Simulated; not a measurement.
## Dielectric response of CdO (001) films

Wanted: ε of rocksalt CdO (001) by finite fields on slabs, and the band edges against the vacuum where run.

Main program and level: unnamed code; plane-wave DFT, PBE, built-in PAW.

### 1. Starting point

The cell holds 6 atoms: 3 Cd and 3 O. Its edges and angles: a = 3.323 Å, b = 3.323 Å, c = 22.700 Å, α = 90.0°, β = 90.0°, γ = 90.0°. It derives from CdO (rocksalt CdO). Vacuum lies along c.

### 2. Relaxing the film, 6 atoms, units 3

The structure is relaxed first, because levels and dipoles at a surface follow the positions of the outer atoms.

input.yaml

```yaml
crystal:
  lattice:
    - [3.32340187, 0.0, 0.0]
    - [0.0, 3.32340187, 0.0]
    - [0.0, 0.0, 22.7]
  atoms:
    - { symbol: Cd, position: [0.5, 0.5, 0.3964757709] }
    - { symbol: O, position: [0.0, 0.0, 0.3964757709] }
    - { symbol: Cd, position: [0.0, 0.0, 0.5] }
    - { symbol: O, position: [0.5, 0.5, 0.5] }
    - { symbol: Cd, position: [0.5, 0.5, 0.6035242291] }
    - { symbol: O, position: [0.0, 0.0, 0.6035242291] }
kpoints:
  mp_grid: { grid: [10, 10, 1] }
hamiltonian:
  xc: pbe
scf:
  occupations: { method: fermi_dirac, width: 0.03 }
  convergence: { dr2_threshold: 1.0e-09 }
efield:
  axis: 3
  dipole_correction: true
  ramp_position: 0.97
  ramp_width: 0.06
relax:
  f_tol: 0.003
  max_steps: 100
output:
  write_potential: true
  write_density: true
  volumetric_format: npy
```

The run is started by

```
$ dft run input.yaml --threads 4 --pin off --max-ram 8192MiB --backend cpu --events-out ev --progress --plain --runs-dir out
```

Numbers of over 12 decimals in the logs are rounded to 6 here.

Log:

```text
Engine: dft, aarch64-unknown-linux-gnu
Pseudopotentials: kind: paw
Pseudopotential: Cd, paw, valence charge 20, recommended cutoff 420 eV (normal), Cd.paw
Pseudopotential: O, paw, valence charge 6, recommended cutoff 420 eV (normal), O.paw
Functional definition: PBE
  parameter kappa = 0.804
  parameter beta = 0.066725
  exchange = pbe_x(kappa = kappa, mu = beta*pi^2/3)
  correlation = pbe_c(beta = beta)
Crystal: 6 atoms, lattice volume = 250.721 Å³
Basis set: ecut = 420 eV, 4947 PW (Γ), exchange–correlation on 48×48×320 points (8 copies of the dense FFT grid, shifted against one another)
Bands: 47, of which v1, the nominal top of the filled ones, is band 39 counted from 1 (38 counted from 0)
Symmetry: 8 space group operations
k-points: 21 of 100
Non-local potential: Cd, projectors of the file, l = 0: 3, l = 1: 2, l = 2: 2, l = 3: 1
Non-local potential: O, projectors of the file, l = 0: 2, l = 1: 2, l = 2: 1
PAW form: soft (Blöchl's): semilocal exchange-correlation on the pseudo side does not see the compensation charge
PAW one-centre angular grid: Cd, 590 points (default); XC on 64 Gauss nodes
PAW one-centre angular grid: O, 110 points (default); XC on 64 Gauss nodes
Initial density: superposition of atomic densities (neutral atoms: chi_scale 0, normalization atom), corrected by the library's trained network
Initial wavefunctions: pseudopotential atomic-orbital guess
Functional: x = pbe(κ = 0.804, μ = 0.219515), c = pbe(β = 0.066725)
SCF iter   1: F=—  HF=-26463.611502 eV  |F-HF|=—  |Δ(HF+E_count)|=         —  Δρ=1.30e-3  dr2=2.90e-3  ethr=1.77e-3  p=0.000 e·Å  D=2.29e-15 V/Å  ΔV_dip=-0.00 eV  dr2_dipole=4.37e-8  V_vac-E_F(+/−)=4.85/4.85 eV  ⟨swp⟩=8.3  Hψ=4313  notcnv=0  defer=3
efield: sawtooth ramp at fractional position 0.9700 (set: `efield.ramp_position`, or a place that a band, a saddle search or an elastic batch's reference lends), width 0.0600; the density the first Hamiltonian is built on has a dipole p = 0.000 e·Å; the dipole correction subtracts the counter field D = 2.29e-15 V/Å, which shifts the + side's vacuum level by -0.00 eV against the − side's; the planar-averaged density in the ramp window peaks in size at 1.0e-6 e/Å³
preconditioner: auto → LDOS  [insulator: Δε(μ)=0.504 eV  Ē_g=12.057 eV  σ=0.030 eV  W_gap=0.76  n_scr=52 (ndim 8)  ℏωp=17.2 eV  f_vac=0.650  D(μ)=0.54/eV (n_scr^D=4)  ε∞_Penn≈3.0  β→1.0]
SCF iter   2: F=—  HF=-26463.614916 eV  |F-HF|=—  |Δ(HF+E_count)|=   3.41e-3  Δρ=1.25e-3  dr2=5.11e-3  ethr=3.72e-6  p=0.000 e·Å  D=3.83e-5 V/Å  ΔV_dip=-0.00 eV  dr2_dipole=8.96e-8  V_vac-E_F(+/−)=4.69/4.69 eV  ⟨swp⟩=3.2  Hψ=2332  notcnv=0  defer=43
SCF iter   3: F=—  HF=-26463.613792 eV  |F-HF|=—  |Δ(HF+E_count)|=   1.12e-3  Δρ=4.90e-4  dr2=8.76e-4  ethr=3.72e-6  p=0.000 e·Å  D=3.71e-6 V/Å  ΔV_dip=-0.00 eV  dr2_dipole=5.21e-9  V_vac-E_F(+/−)=4.81/4.81 eV  ⟨swp⟩=2.0  Hψ=1615  notcnv=0  defer=43
SCF iter   4: F=—  HF=-26463.613599 eV  |F-HF|=—  |Δ(HF+E_count)|=   1.93e-4  Δρ=7.96e-5  dr2=1.16e-5  ethr=1.12e-6  p=0.000 e·Å  D=4.48e-6 V/Å  ΔV_dip=-0.00 eV  dr2_dipole=1.21e-9  V_vac-E_F(+/−)=4.78/4.78 eV  ⟨swp⟩=2.0  Hψ=1524  notcnv=0  defer=43
SCF iter   5: F=—  HF=-26463.613591 eV  |F-HF|=—  |Δ(HF+E_count)|=   8.29e-6  Δρ=1.47e-5  dr2=7.93e-7  ethr=1.49e-8  p=-0.000 e·Å  D=-1.11e-6 V/Å  ΔV_dip=0.00 eV  dr2_dipole=5.09e-12  V_vac-E_F(+/−)=4.78/4.78 eV  ⟨swp⟩=2.0  Hψ=1754  notcnv=0  defer=43
SCF iter   6: F=—  HF=-26463.613648 eV  |F-HF|=—  |Δ(HF+E_count)|=   5.74e-5  Δρ=6.40e-6  dr2=6.19e-8  ethr=1.02e-9  p=0.000 e·Å  D=1.08e-6 V/Å  ΔV_dip=-0.00 eV  dr2_dipole=2.84e-11  V_vac-E_F(+/−)=4.78/4.78 eV  ⟨swp⟩=2.0  Hψ=1537  notcnv=0  defer=43
SCF iter   7: F=—  HF=-26463.613649 eV  |F-HF|=—  |Δ(HF+E_count)|=   1.68e-7  Δρ=1.28e-6  dr2=1.71e-9  ethr=7.94e-11  p=-0.000 e·Å  D=-4.14e-7 V/Å  ΔV_dip=0.00 eV  dr2_dipole=1.68e-12  V_vac-E_F(+/−)=4.78/4.78 eV  ⟨swp⟩=2.0  Hψ=1504  notcnv=0  defer=43
SCF iter   8: F=-26463.613649 eV  HF=-26463.613649 eV  |F-HF|=1.05e-9  |Δ(HF+E_count)|=   5.97e-8  Δρ=2.76e-7  dr2=1.16e-10  ethr=1.28e-12  p=0.000 e·Å  D=5.62e-7 V/Å  ΔV_dip=-0.00 eV  dr2_dipole=3.51e-12  V_vac-E_F(+/−)=4.78/4.78 eV  ⟨swp⟩=7.5  Hψ=5387  notcnv=0
SCF 1 converged in 8 iterations: F = -26463.613649 eV  dr2 = 1.16e-10
  greatest PAW one-centre occupation: 1.000 electrons in one spin orbital (limit 2), on the Cd atom at site 2 (counted from 0), in its partial waves of l = 1
relax step   1: F+E_penalty+E_count = -26463.61364861 eV  Δ(F+E_penalty+E_count) = +0.000e0 eV  max|allowed force component| = 2.000e-1 eV/Å  Δτ_max = 0.0000 Å  (8 SCF iters, accepted)
Initial density: handed on by an earlier stage of this run
Initial wavefunctions: those handed on with the density
iter 1 solved again at ethr=1.57e-5 eV; its pass at ethr=3.10e-3 eV (dr2=1.23e-2 eV) is discarded
SCF iter   1: F=—  HF=-26463.633047 eV  |F-HF|=—  |Δ(HF+E_count)|=         —  Δρ=2.43e-3  dr2=1.31e-2  ethr=1.57e-5  p=0.000 e·Å  D=5.62e-7 V/Å  ΔV_dip=-0.00 eV  dr2_dipole=6.98e-12  V_vac-E_F(+/−)=4.75/4.75 eV  ⟨swp⟩=2.0  Hψ=3245  notcnv=0  defer=43
efield: sawtooth ramp at fractional position 0.9700 (set: `efield.ramp_position`, or a place that a band, a saddle search or an elastic batch's reference lends), width 0.0600; the density the first Hamiltonian is built on has a dipole p = 0.000 e·Å; the dipole correction subtracts the counter field D = 5.62e-7 V/Å, which shifts the + side's vacuum level by -0.00 eV against the − side's; the planar-averaged density in the ramp window peaks in size at 3.5e-6 e/Å³
preconditioner: auto → LDOS  [insulator: Δε(μ)=0.452 eV  Ē_g=11.953 eV  σ=0.030 eV  W_gap=0.74  n_scr=52 (ndim 8)  ℏωp=17.2 eV  f_vac=0.646  D(μ)=0.54/eV (n_scr^D=4)  ε∞_Penn≈3.1  β→1.0]
SCF iter   2: F=—  HF=-26463.636099 eV  |F-HF|=—  |Δ(HF+E_count)|=   3.05e-3  Δρ=1.72e-3  dr2=2.28e-2  ethr=1.57e-5  p=-0.000 e·Å  D=-1.58e-6 V/Å  ΔV_dip=0.00 eV  dr2_dipole=2.34e-11  V_vac-E_F(+/−)=4.98/4.98 eV  ⟨swp⟩=3.1  Hψ=1690  notcnv=0  defer=43
SCF iter   3: F=—  HF=-26463.630563 eV  |F-HF|=—  |Δ(HF+E_count)|=   5.54e-3  Δρ=4.21e-4  dr2=3.39e-4  ethr=1.57e-5  p=-0.000 e·Å  D=-5.97e-8 V/Å  ΔV_dip=0.00 eV  dr2_dipole=3.72e-13  V_vac-E_F(+/−)=4.78/4.78 eV  ⟨swp⟩=2.6  Hψ=1612  notcnv=0  defer=43
SCF iter   4: F=—  HF=-26463.630518 eV  |F-HF|=—  |Δ(HF+E_count)|=   4.51e-5  Δρ=9.60e-5  dr2=1.69e-5  ethr=4.35e-7  p=-0.000 e·Å  D=-1.84e-7 V/Å  ΔV_dip=0.00 eV  dr2_dipole=2.43e-14  V_vac-E_F(+/−)=4.80/4.80 eV  ⟨swp⟩=2.2  Hψ=1575  notcnv=0  defer=43
[...]
SCF iter   2: F=—  HF=-26463.634198 eV  |F-HF|=—  |Δ(HF+E_count)|=   7.54e-4  Δρ=8.54e-4  dr2=6.06e-3  ethr=4.31e-6  p=0.000 e·Å  D=6.29e-7 V/Å  ΔV_dip=-0.00 eV  dr2_dipole=4.25e-12  V_vac-E_F(+/−)=4.90/4.90 eV  ⟨swp⟩=2.2  Hψ=1831  notcnv=0  defer=43
SCF iter   3: F=—  HF=-26463.632954 eV  |F-HF|=—  |Δ(HF+E_count)|=   1.24e-3  Δρ=4.34e-4  dr2=8.82e-4  ethr=4.31e-6  p=0.000 e·Å  D=9.15e-8 V/Å  ΔV_dip=-0.00 eV  dr2_dipole=5.82e-14  V_vac-E_F(+/−)=4.77/4.77 eV  ⟨swp⟩=2.2  Hψ=1604  notcnv=0  defer=43
SCF iter   4: F=—  HF=-26463.632742 eV  |F-HF|=—  |Δ(HF+E_count)|=   2.12e-4  Δρ=4.51e-5  dr2=2.68e-5  ethr=1.13e-6  p=0.000 e·Å  D=1.70e-7 V/Å  ΔV_dip=-0.00 eV  dr2_dipole=5.66e-16  V_vac-E_F(+/−)=4.80/4.80 eV  ⟨swp⟩=2.0  Hψ=1517  notcnv=0  defer=43
SCF iter   5: F=—  HF=-26463.632763 eV  |F-HF|=—  |Δ(HF+E_count)|=   2.12e-5  Δρ=1.46e-5  dr2=5.76e-7  ethr=3.44e-8  p=0.000 e·Å  D=1.85e-7 V/Å  ΔV_dip=-0.00 eV  dr2_dipole=8.23e-15  V_vac-E_F(+/−)=4.81/4.81 eV  ⟨swp⟩=2.0  Hψ=1530  notcnv=0  defer=43
SCF iter   6: F=—  HF=-26463.632831 eV  |F-HF|=—  |Δ(HF+E_count)|=   6.80e-5  Δρ=4.48e-6  dr2=3.31e-8  ethr=7.38e-10  p=0.000 e·Å  D=1.84e-7 V/Å  ΔV_dip=-0.00 eV  dr2_dipole=5.66e-14  V_vac-E_F(+/−)=4.81/4.81 eV  ⟨swp⟩=2.0  Hψ=1530  notcnv=0  defer=43
SCF iter   7: F=-26463.632831 eV  HF=-26463.632831 eV  |F-HF|=8.06e-9  |Δ(HF+E_count)|=   9.18e-8  Δρ=1.01e-6  dr2=9.22e-10  ethr=1.28e-12  p=0.000 e·Å  D=2.03e-7 V/Å  ΔV_dip=-0.00 eV  dr2_dipole=2.99e-14  V_vac-E_F(+/−)=4.81/4.81 eV  ⟨swp⟩=6.9  Hψ=6160  notcnv=0
SCF 3 converged in 7 iterations: F = -26463.632831 eV  dr2 = 9.22e-10
relax step   3: F+E_penalty+E_count = -26463.63283137 eV  Δ(F+E_penalty+E_count) = -2.216e-3 eV  max|allowed force component| = 3.255e-3 eV/Å  Δτ_max = 0.0212 Å  (7 SCF iters, accepted)
[...]
relax step   4: F+E_penalty+E_count = -26463.63283585 eV  Δ(F+E_penalty+E_count) = -4.480e-6 eV  max|allowed force component| = 3.290e-3 eV/Å  Δτ_max = 0.0019 Å  (6 SCF iters, accepted)
SCF iter   1: F=—  HF=-26463.632774 eV  |F-HF|=—  |Δ(HF+E_count)|=         —  Δρ=3.22e-5  dr2=1.29e-6  ethr=2.51e-8  p=-0.000 e·Å  D=-7.01e-7 V/Å  ΔV_dip=0.00 eV  dr2_dipole=6.03e-12  V_vac-E_F(+/−)=4.81/4.81 eV  ⟨swp⟩=3.0  Hψ=2046  notcnv=0  defer=43
efield: sawtooth ramp at fractional position 0.9700 (set: `efield.ramp_position`, or a place that a band, a saddle search or an elastic batch's reference lends), width 0.0600; the density the first Hamiltonian is built on has a dipole p = -0.000 e·Å; the dipole correction subtracts the counter field D = -7.01e-7 V/Å, which shifts the + side's vacuum level by +0.00 eV against the − side's; the planar-averaged density in the ramp window peaks in size at 4.1e-6 e/Å³
preconditioner: auto → LDOS  [insulator: Δε(μ)=0.464 eV  Ē_g=11.971 eV  σ=0.030 eV  W_gap=0.75  n_scr=52 (ndim 8)  ℏωp=17.2 eV  f_vac=0.645  D(μ)=0.55/eV (n_scr^D=4)  ε∞_Penn≈3.1  β→1.0]
SCF iter   2: F=—  HF=-26463.632838 eV  |F-HF|=—  |Δ(HF+E_count)|=   6.43e-5  Δρ=1.38e-5  dr2=4.57e-7  ethr=1.66e-9  p=0.000 e·Å  D=8.77e-7 V/Å  ΔV_dip=-0.00 eV  dr2_dipole=7.10e-12  V_vac-E_F(+/−)=4.81/4.81 eV  ⟨swp⟩=2.0  Hψ=1912  notcnv=0  defer=43
SCF iter   3: F=—  HF=-26463.632838 eV  |F-HF|=—  |Δ(HF+E_count)|=   7.04e-8  Δρ=9.24e-6  dr2=3.70e-7  ethr=5.86e-10  p=-0.000 e·Å  D=-7.32e-7 V/Å  ΔV_dip=0.00 eV  dr2_dipole=6.58e-12  V_vac-E_F(+/−)=4.81/4.81 eV  ⟨swp⟩=2.0  Hψ=1742  notcnv=0  defer=43
SCF iter   4: F=—  HF=-26463.632838 eV  |F-HF|=—  |Δ(HF+E_count)|=   7.93e-8  Δρ=2.90e-6  dr2=2.56e-8  ethr=4.75e-10  p=-0.000 e·Å  D=-1.73e-7 V/Å  ΔV_dip=0.00 eV  dr2_dipole=3.84e-13  V_vac-E_F(+/−)=4.81/4.81 eV  ⟨swp⟩=2.1  Hψ=1399  notcnv=0  defer=43
SCF iter   5: F=—  HF=-26463.632838 eV  |F-HF|=—  |Δ(HF+E_count)|=   2.17e-9  Δρ=7.11e-7  dr2=1.68e-9  ethr=3.29e-11  p=-0.000 e·Å  D=-2.58e-8 V/Å  ΔV_dip=0.00 eV  dr2_dipole=1.19e-13  V_vac-E_F(+/−)=4.81/4.81 eV  ⟨swp⟩=2.0  Hψ=1424  notcnv=0  defer=43
SCF iter   6: F=-26463.632838 eV  HF=-26463.632838 eV  |F-HF|=2.91e-11  |Δ(HF+E_count)|=  3.13e-10  Δρ=1.28e-7  dr2=5.52e-11  ethr=1.28e-12  p=0.000 e·Å  D=5.43e-8 V/Å  ΔV_dip=-0.00 eV  dr2_dipole=3.85e-15  V_vac-E_F(+/−)=4.81/4.81 eV  ⟨swp⟩=7.0  Hψ=5173  notcnv=0
SCF 5 converged in 6 iterations: F = -26463.632838 eV  dr2 = 5.52e-11
relax step   5: F+E_penalty+E_count = -26463.63283838 eV  Δ(F+E_penalty+E_count) = -2.533e-6 eV  max|allowed force component| = 2.465e-4 eV/Å  Δτ_max = 0.0008 Å  (6 SCF iters, accepted)
NSCF: frozen V_eff on 21 k-points
the band table was solved once a step of the walk had ended and its energy, with any forces and stress, was formed, with the checks that follow a solve (4898 applications of the Hamiltonian). They found nothing against the state; the energy, forces and stress were not computed again (output.eigenvalues in the input reference)
WARN: The output density's exchange-correlation potential varies sharply where the density is thin. Do not read a vacuum level from v_tot or v_xc, or from such a field of the output density. On a cell that repeats whose density bears no net charge and no dipole along the vacuum's axis use v_es (v_loc + v_h of the components); under efield.dipole_correction with no amplitude use v_es + v_field, which holds any externa [...]
SCF converged after 6 iterations
Free energy (F): -26463.632838 eV
Harris-Foulkes:  -26463.632838 eV  (|F-HF|=2.91e-11)
Internal energy: -26463.631145 eV  (E = F + TS)
E sigma→0 (E₀):  -26463.631992 eV
Entropy (-TS):   -0.001693 eV (-0.282 meV/atom)
Fermi energy:    0.645241 eV
Dipole field:    D = -0.000000 V/Å  (p = -0.000000 e·Å, saw-weighted, corrected)
Work function:   Φ+ = 4.8069 eV   Φ− = 4.8069 eV
Levels:          The Fermi level and band energies are counted from a zero that moves with the ramp; work functions are not
--- Per-component energies (eV) ---
  E_band       = -2006.107985
  E_kinetic    = 2033.096089
  E_local      = -100642.101101  (includes V_loc(G=0)·N_el)
  E_nonlocal   = 250.520698
  E_hartree    = 49515.080106
  E_xc         = -748.271488
  E_vxc        = -942.909312  (∫ρ·V_xc dr)
  E_paw        = -12728.104027  (= ΣΔE_a)
  E_vpaw       = -1734.880153  (= ΣTr[D̂ρ^β])
  E_aug_tail   = 0.007088  (compensation charges beyond the density's cutoff)
  E_efield     = 0.000000  (sawtooth field / dipole correction)
  E_vefield    = 0.000000  (∫n·V_field dr)
  E_ewald      = 35856.141489
  E_smearing   = -0.001693  (= −TS)
  E_closure    = -0.000000  (closes the sum)
  Σ components = -26463.632838   (vs F -26463.632838, Δ=0.00e0)
--- Forces (eV/Å), atoms counted from 1 ---
  atom   1  Cd    -0.00000000     0.00000000    -0.00020518
  atom   2  O      0.00000000     0.00000000     0.00024647
  atom   3  Cd     0.00000000     0.00000000     0.00000220
  atom   4  O      0.00000000     0.00000000    -0.00000072
  atom   5  Cd     0.00000000     0.00000000     0.00020288
  atom   6  O      0.00000000     0.00000000    -0.00024560
  max |Σ_I F_I| component: 5.26e-8 eV/Å
--- Band table (eV; the first three rows and the last of 21) ---
  k-point 0: bands = [... 35 lower, -1.0068, -1.0068, -0.7832, -0.7832, 0.4492, 1.9563, 3.8897, 5.1451, ... 4 higher]
  k-point 1: bands = [... 35 lower, -0.8463, -0.8362, -0.6338, -0.5733, 1.0764, 2.1772, 4.0408, 5.3052, ... 4 higher]
  k-point 2: bands = [... 35 lower, -0.5024, -0.4365, -0.3012, -0.2564, 2.1501, 2.7600, 4.3931, 5.7754, ... 4 higher]
  k-point 20: bands = [... 35 lower, -1.9040, -1.4392, -0.8903, -0.7843, 3.8363, 4.4355, 5.3958, 9.0814, ... 4 higher]
--- Relaxed structure (5 steps of the walk, 5 accepted, 0 SCFs on fresh bases) ---
  F+E_penalty+E_count = -26463.63283838 eV   max|allowed force component| = 2.465e-4 eV/Å
  atoms:
    - { symbol: Cd, position: [0.5, 0.5, 0.394175] }
    - { symbol: O, position: [0, 0.0, 0.393671] }
    - { symbol: Cd, position: [0, 0.0, 0.500000] }
    - { symbol: O, position: [0.5, 0.5, 0.500000] }
    - { symbol: Cd, position: [0.5, 0.5, 0.605825] }
    - { symbol: O, position: [0, 0.0, 0.606329] }
```

Elapsed: 26 s, on 4 threads of Arm Neoverse V1, shared host; peak memory 0.67 GiB.

The steps of the relaxation:

| step | energy less that of the first step (eV) | largest force component (eV/Å) |
| --- | --- | --- |
| 1 | 0.0000 | 0.2000 |
| 2 | -0.0170 | 0.0642 |
| 3 | -0.0192 | 0.0033 |
| 4 | -0.0192 | 0.0033 |
| 5 | -0.0192 | 0.0002 |

Forces are held to the 8 operations that the run works with; a distortion that breaks them can't arise in this run.

The atoms that moved most (Å):

| atom | dx | dy | dz | length |
| --- | --- | --- | --- | --- |
| O2 | 0.000 | 0.000 | -0.064 | 0.064 |
| O6 | 0.000 | 0.000 | 0.064 | 0.064 |
| Cd5 | 0.000 | 0.000 | 0.052 | 0.052 |
| Cd1 | 0.000 | 0.000 | -0.052 | 0.052 |

The relaxed structure:

```xyz
6
Lattice="3.3234 0.0000 0.0000 0.0000 3.3234 0.0000 0.0000 0.0000 22.7000" Properties=species:S:1:pos:R:3
Cd    1.6617    1.6617    8.9478
O     0.0000    0.0000    8.9363
Cd    0.0000    0.0000   11.3500
O     1.6617    1.6617   11.3500
Cd    1.6617    1.6617   13.7522
O     0.0000    0.0000   13.7637
```

This step gave:

```yaml
energy_at_zero_smearing: -26463.6320 eV
work_function_upper_face: 4.807 eV
dipole_along_the_normal: -2.80e-8 e·Å
```

Running mean over 2.35 Å of the planar mean; the ramp of the sawtooth is left out. The electron's electrostatic potential energy less the Fermi level by z:

z (Å), electron's electrostatic potential energy less the Fermi level (eV) and a bar from the least value:
```
        3       4.81 ##############################
        4       4.81 ##############################
        5       4.80 ##############################
        6       4.77 ##############################
        7       4.13 ############################
        8      -0.89 ##########
        9      -3.54 
       10      -3.37 #
       11      -3.55 
       12      -3.46 
       13      -3.47 
       14      -3.30 #
       15       0.99 ################
       16       4.54 #############################
       17       4.79 ##############################
       18       4.81 ##############################
       19       4.81 ##############################
```

The relaxation took 5 steps and lowered the energy by 0.019 eV; the largest force on the free atoms ends at 2.5e-4 eV/Å.

The work function of the upper face is 4.81 eV.

[end of part 1 of 5]

[Logs are printed without paths, hosts, clocks, repeated set-up lines and the standing remarks that a program may print on its own settings, such as how far it seeks lower states.]

[Hosts, paths, dates, database ids (printed as entryN), source tags and the programs' standing remarks are cut or masked in the printed files.]

[Maps of the electrostatic potential energy from the program leave out the sawtooth potential of an applied field or a dipole correction, so their vacuum need not be flat; planar profiles and work functions include it.]
